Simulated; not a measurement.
Records of electronic-structure calculations.

```cif
data_sr2c
_symmetry_space_group_name_H-M 'Pn-3m:1'
_symmetry_Int_Tables_number 224
_cell_length_a 5.9912
_cell_length_b 5.9912
_cell_length_c 5.9912
_cell_angle_alpha 90.000
_cell_angle_beta 90.000
_cell_angle_gamma 90.000
_cell_volume 215.05
loop_
_atom_site_label
_atom_site_type_symbol
_atom_site_symmetry_multiplicity
_atom_site_Wyckoff_symbol
_atom_site_fract_x
_atom_site_fract_y
_atom_site_fract_z
_atom_site_occupancy
C1 C 2 a 0.00000 0.00000 0.00000 1
Sr1 Sr 4 b 0.25000 0.25000 0.25000 1
_calc_subject 'Sr2C (model cell, started as cuprite): phonons and vibrational spectra'
_calc_method 'DFT PBE, scalar-relativistic, plane waves, PAW'
_calc_program 'unnamed code'
_calc_settings_of_one_run 'cutoff 420 eV, 6×6×6 k-mesh, Methfessel-Paxton occupations, smearing width 0.15 eV'
_calc_cost '4 runs, 34 s in all on 8 threads of Arm Neoverse V1, shared host (the runs of this entry)'
_calc_notes 'The structure was built from a prototype and need not be the compound’s stable phase. With no gap, or one that is small against the smearing, the frequencies hang on the k mesh and the smearing, most of all near Kohn anomalies. The starting cell was built on a prototype and not taken from a measurement, so the phase need not exist. These are harmonic frequencies at zero temperature: anharmonic shifts, linewidths and thermal expansion are left out.'
_calc_space_group_after_relaxation_within_0p01_a 'Pn-3m'
_calc_volume_per_atom '35.8 Å³'
_calc_electronic_character 'no gap on this mesh'
_calc_highest_optical_mode_at_the_zone_centre_no_lo_to_term '320 cm⁻¹'
_calc_lowest_optical_zone_centre_mode '-91.9 cm⁻¹'
_calc_imaginary_modes_at_gamma_the_only_wavevector_solved 'yes'
```

[Logs are printed without paths, hosts, clocks, repeated set-up lines and the standing remarks that a program may print on its own settings, such as how far it seeks lower states.]

[Hosts, paths, dates, database ids (printed as entryN), source tags and the programs' standing remarks are cut or masked in the printed files.]
